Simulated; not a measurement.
# Ag(111) / 5.0 Å / 3 layers Pt(111) / 4.5 Å / Ag(111): current against voltage, part 2 of 2

Wanted: I(V), the biased transmission and the potential profile of Ag(111) / 5.0 Å / 3 layers Pt(111) / 4.5 Å / Ag(111).

unnamed code; plane-wave DFT, PBE, PAW files; density and current solved under bias between two reservoirs (Landauer), atoms on ideal sites.

So far. Step 2 (With a voltage probe of 50 meV): The biased cycles converged, and the potential of a lead differs from one period to the next by at most 46 meV, within some hundredths of an eV as wanted.

## 3. Coherent transport alone

The probe is taken away, which leaves coherent transport: elastic scattering and the film's resonances stay, the loss of phase and energy in the film goes, and states bound in the film are filled by rule, by the side they lie on.

Input file input.yaml:

```yaml
crystal:
  lattice:
    - [2.8893797293, 0.0, 0.0]
    - [-1.4446898646, 2.5022762467, 0.0]
    - [0.0, 0.0, 74.8548177663]
  atoms:
    - { symbol: Ag, position: [0.0, 0.0, 0.093514355] }
    - { symbol: Ag, position: [0.3333333333, 0.6666666667, 0.1250309459] }
    - { symbol: Ag, position: [0.6666666667, 0.3333333333, 0.1565475368] }
    - { symbol: Ag, position: [0.0, 0.0, 0.1880641277] }
    - { symbol: Ag, position: [0.3333333333, 0.6666666667, 0.2195807187] }
    - { symbol: Ag, position: [0.6666666667, 0.3333333333, 0.2510973096] }
    - { symbol: Ag, position: [0.0, 0.0, 0.2826139005] }
    - { symbol: Ag, position: [0.3333333333, 0.6666666667, 0.3141304914] }
    - { symbol: Ag, position: [0.6666666667, 0.3333333333, 0.3456470823] }
    - { symbol: Ag, position: [0.0, 0.0, 0.3771636733] }
    - { symbol: Ag, position: [0.3333333333, 0.6666666667, 0.4086802642] }
    - { symbol: Pt, position: [0.6666666667, 0.3333333333, 0.475476232] }
    - { symbol: Pt, position: [0.0, 0.0, 0.5033397984] }
    - { symbol: Pt, position: [0.3333333333, 0.6666666667, 0.5312033648] }
    - { symbol: Ag, position: [0.0, 0.0, 0.5913197358] }
    - { symbol: Ag, position: [0.3333333333, 0.6666666667, 0.6228363267] }
    - { symbol: Ag, position: [0.6666666667, 0.3333333333, 0.6543529177] }
    - { symbol: Ag, position: [0.0, 0.0, 0.6858695086] }
    - { symbol: Ag, position: [0.3333333333, 0.6666666667, 0.7173860995] }
    - { symbol: Ag, position: [0.6666666667, 0.3333333333, 0.7489026904] }
    - { symbol: Ag, position: [0.0, 0.0, 0.7804192813] }
    - { symbol: Ag, position: [0.3333333333, 0.6666666667, 0.8119358723] }
    - { symbol: Ag, position: [0.6666666667, 0.3333333333, 0.8434524632] }
    - { symbol: Ag, position: [0.0, 0.0, 0.8749690541] }
    - { symbol: Ag, position: [0.3333333333, 0.6666666667, 0.906485645] }
kpoints:
  mp_grid: { grid: [8, 8, 1] }
hamiltonian:
  xc: pbe
scf:
  occupations: { method: fermi_dirac, width: 0.1 }
  max_iter: 80
output:
  current_voltage:
    leads: [[4, 5], [18, 19]]
    bias: [0.5]
    kmesh: [14, 14]
    de: 0.036
    electrode_ends: [10, 14]
  write_potential: true
  write_density: true
  volumetric_format: npy
```

On the command line:

```console
$ dft run input.yaml --threads 4 --pin off --max-ram 15360MiB --backend cpu --events-out ev --progress --plain --runs-dir out
```

Numbers of over 12 decimals in the logs are rounded to 6 here.

The program printed:

```text
[...]
Crystal: 25 atoms, lattice volume = 541.202 Å³
Basis set: ecut = 420 eV, 10559 PW (Γ)
Bands: 284, of which v1, the nominal top of the filled ones, is band 236 counted from 1 (235 counted from 0)
Symmetry: 6 space group operations
[...]
k-points: 10 of 64 (time reversal used)
[...]
SCF iter   1: F=—  HF=-204558.069474 eV  |F-HF|=—  |Δ(HF+E_count)|=         —  Δρ=8.07e-3  dr2=4.48e1  ethr=1.77e-3  ⟨swp⟩=5.4  Hψ=9631  notcnv=0  defer=206
[...]
SCF iter  10: F=-204557.937320 eV  HF=-204557.937320 eV  |F-HF|=6.23e-8  |Δ(HF+E_count)|=   1.89e-8  Δρ=1.84e-6  dr2=6.79e-8  ethr=2.12e-11  ⟨swp⟩=11.6  Hψ=13090  notcnv=0
SCF 1 converged in 10 iterations: F = -204557.937320 eV  dr2 = 6.79e-8
[...]
bias +0 V, iteration  1: dr2 1.03e-1 eV, mean Fermi level 12.9492 eV
bias +0 V, iteration  2: dr2 3.78e-3 eV, mean Fermi level 12.9473 eV
bias +0 V, iteration  3: dr2 5.70e-4 eV, mean Fermi level 12.9511 eV
bias +0 V, iteration  4: dr2 3.79e-5 eV, mean Fermi level 12.9512 eV
bias +0 V, iteration  5: dr2 1.18e-6 eV, mean Fermi level 12.9515 eV
bias +0 V, iteration  6: dr2 2.62e-7 eV, mean Fermi level 12.9516 eV
bias +0 V, iteration  7: dr2 2.87e-8 eV, mean Fermi level 12.9517 eV
bias +0.5 V, iteration  1: dr2 1.14e2 eV, mean Fermi level 13.0505 eV
bias +0.5 V, iteration  2: dr2 1.89e1 eV, mean Fermi level 13.0017 eV
bias +0.5 V, iteration  3: dr2 2.36e-1 eV, mean Fermi level 12.9731 eV
bias +0.5 V, iteration  4: dr2 3.73e-3 eV, mean Fermi level 12.9695 eV
bias +0.5 V, iteration  5: dr2 2.70e-4 eV, mean Fermi level 12.9710 eV
bias +0.5 V, iteration  6: dr2 7.84e-5 eV, mean Fermi level 12.9709 eV
bias +0.5 V, iteration  7: dr2 4.24e-5 eV, mean Fermi level 12.9708 eV
bias +0.5 V, iteration  8: dr2 9.31e-7 eV, mean Fermi level 12.9707 eV
bias +0.5 V, iteration  9: dr2 2.08e-7 eV, mean Fermi level 12.9707 eV
bias +0.5 V, iteration 10: dr2 4.75e-8 eV, mean Fermi level 12.9707 eV
transmission: 110 of 1056 steps passed
transmission: 214 of 1056 steps passed
[...]
transmission: 1056 of 1056 steps passed
[...]
SCF converged after 10 iterations
Free energy (F): -204557.937320 eV
[...]
Internal energy: -204557.494212 eV  (E = F + TS)
E sigma→0 (E₀):  -204557.715766 eV
Entropy (-TS):   -0.443108 eV (-17.724 meV/atom)
Fermi energy:    12.943585 eV
[...]
--- Band table (eV; the first three rows and the last of 10) ---
  k-point 0: bands = [... 232 lower, 10.0188, 10.0439, 10.1276, 10.1276, 10.1452, 10.8002, 10.8204, 11.5059, ... 44 higher]
  k-point 1: bands = [... 232 lower, 10.3383, 10.3946, 10.4686, 10.8497, 10.9585, 11.0062, 11.3313, 11.4787, ... 44 higher]
  k-point 2: bands = [... 232 lower, 10.6869, 11.3528, 11.3765, 11.4058, 11.5013, 11.5235, 12.1537, 12.1752, ... 44 higher]
  k-point 9: bands = [... 232 lower, 15.2913, 15.4256, 15.4257, 15.6166, 15.6166, 15.8548, 15.8549, 16.1187, ... 44 higher]
--- Current–voltage curve ---
[...]
electrodes : end at 30.59 and 44.26 Å
  density    : 300 bands, filled at a thermal energy of 1.000e-1 eV; current at 300 K
[...]
At 0 V the conductance is 3.7350e-6 S, 5.1660e13 S/m².
  At 0.5 V, more electrons lie in bound states, which couple to no lead and are filled by their side, than have moved since 0 V: before a thin film that holds them the field can be low. See output.current_voltage.electrode_ends.
```

Run time: 3.2 min. Hardware: 4 threads of Intel Xeon Platinum 8488C (Sapphire Rapids), shared host; peak memory 3.8 GiB; 12 min of CPU time.

Numbers from this step:

```
conductance at 0 V                        : 5.17e13 S/m²
conductance at 0 V per cell               : 0.04821 G₀
current at 0.5 V                          : 1.38e-6 A
voltage drop at 0.5 V                     : 0.4776 V
I/V at the lowest positive bias, per cell : 0.03569 G₀
```

Cell area 7.230 Å². The current through one cell, I by bias:

```tsv
bias (V)	current through one cell, I (μA)
0.000	0
0.500	1.38
```

Curves for up to five of the biases; the window between the two Fermi levels is ±V/2. Transmission per spin, zone mean against energy, zero at the mean Fermi level; read off at these points:

```tsv
energy (eV)	0 V	0.5 V
-0.540	-	0.0455
-0.504	-	0.0412
-0.468	-	0.0692
-0.432	-	0.0613
-0.396	-	0.0402
-0.360	-	0.0271
-0.324	-	0.0259
-0.288	0.0534	0.0491
-0.252	0.0594	0.0809
-0.216	0.112	0.0389
-0.180	0.0302	0.0359
-0.144	0.0270	0.0207
-0.108	0.0336	0.0284
-0.072	0.117	0.0466
-0.036	0.0585	0.0382
0.000	0.0290	0.0494
0.036	0.0547	0.0199
0.072	0.0209	0.0345
0.108	0.0340	0.0198
0.144	0.0694	0.0221
0.180	0.0561	0.0306
0.216	0.0277	0.0387
0.252	0.0187	0.0405
0.288	0.0426	0.0391
0.324	-	0.0380
0.360	-	0.0364
0.396	-	0.0328
0.432	-	0.0278
0.468	-	0.0228
0.504	-	0.0173
0.540	-	0.0149
```

The open channels of the leads at 0 V, zone mean by energy, zero at the Fermi level:

```tsv
energy (eV)	channels left	channels right
-0.288	0.842	0.842
-0.252	0.842	0.842
-0.216	0.842	0.842
-0.180	0.842	0.842
-0.144	0.842	0.842
-0.108	0.842	0.842
-0.072	0.842	0.842
-0.036	0.842	0.842
0.000	0.842	0.842
0.036	0.842	0.842
0.072	0.811	0.811
0.108	0.811	0.811
0.144	0.811	0.811
0.180	0.811	0.811
0.216	0.811	0.811
0.252	0.811	0.811
0.288	0.811	0.811
```

Hartree potential energy less that at 0 V, planar mean, 0.5 V against z:

```tsv
z (Å)	Hartree potential energy less that at 0 V, planar mean, 0.5 V (eV)
0.0	0.0203
2.5	0.136
5.0	0.245
7.5	0.268
10.0	0.268
12.5	0.266
15.0	0.263
17.5	0.258
20.0	0.256
22.5	0.257
25.0	0.257
27.5	0.263
30.0	0.253
32.5	0.140
35.0	-0.158
37.5	-0.195
40.0	-0.177
42.5	-0.149
45.0	-0.209
47.5	-0.218
50.0	-0.213
52.5	-0.216
55.0	-0.218
57.5	-0.220
60.0	-0.226
62.5	-0.228
65.0	-0.229
67.5	-0.230
70.0	-0.199
72.5	-0.0888
```

The conductance at 0 V is 5.2e13 S/m², 0.90 % over the 5.1e13 S/m² of the last finished run.

## 4. What came out

```json
{
 "conductance at 0 V, with the probe": "5.1e13 S/m²",
 "current density at 0.5 V, with the probe": "2.11e13 A/m²",
 "voltage drop at 0.5 V, with the probe": "0.478 V"
}
```

In words: With the voltage probe the junction passes 2.1e13 A/m² at 0.5 V and has a conductance of 5.1e13 S/m² at 0 V. With 0.048 G0 per surface cell the junction is in the tunnelling regime. 95.6 % of the bias falls between the cuts in the two leads at 0.5 V, the rest at the reservoirs. On every other k-point the current with the probe differs by up to 29 % (at 0.5 V), so the mesh isn't converged. On every other k-point the current without the probe differs by up to 31 % (at 0.5 V), so the mesh isn't converged. With the voltage probe the current at 0.5 V is 1.10 times that of coherent transport alone, a difference no larger than the currents' own change on the half mesh. Spin-orbit coupling is left out, which matters for Pt. Pt(111) is stretched by 4.2 % in plane to fit Ag(111), at its own atomic volume.

[Logs are printed without paths, hosts, clocks, repeated set-up lines and the standing remarks that a program may print on its own settings, such as how far it seeks lower states.]

[Hosts, paths, dates, database ids (printed as entryN), source tags and the programs' standing remarks are cut or masked in the printed files.]
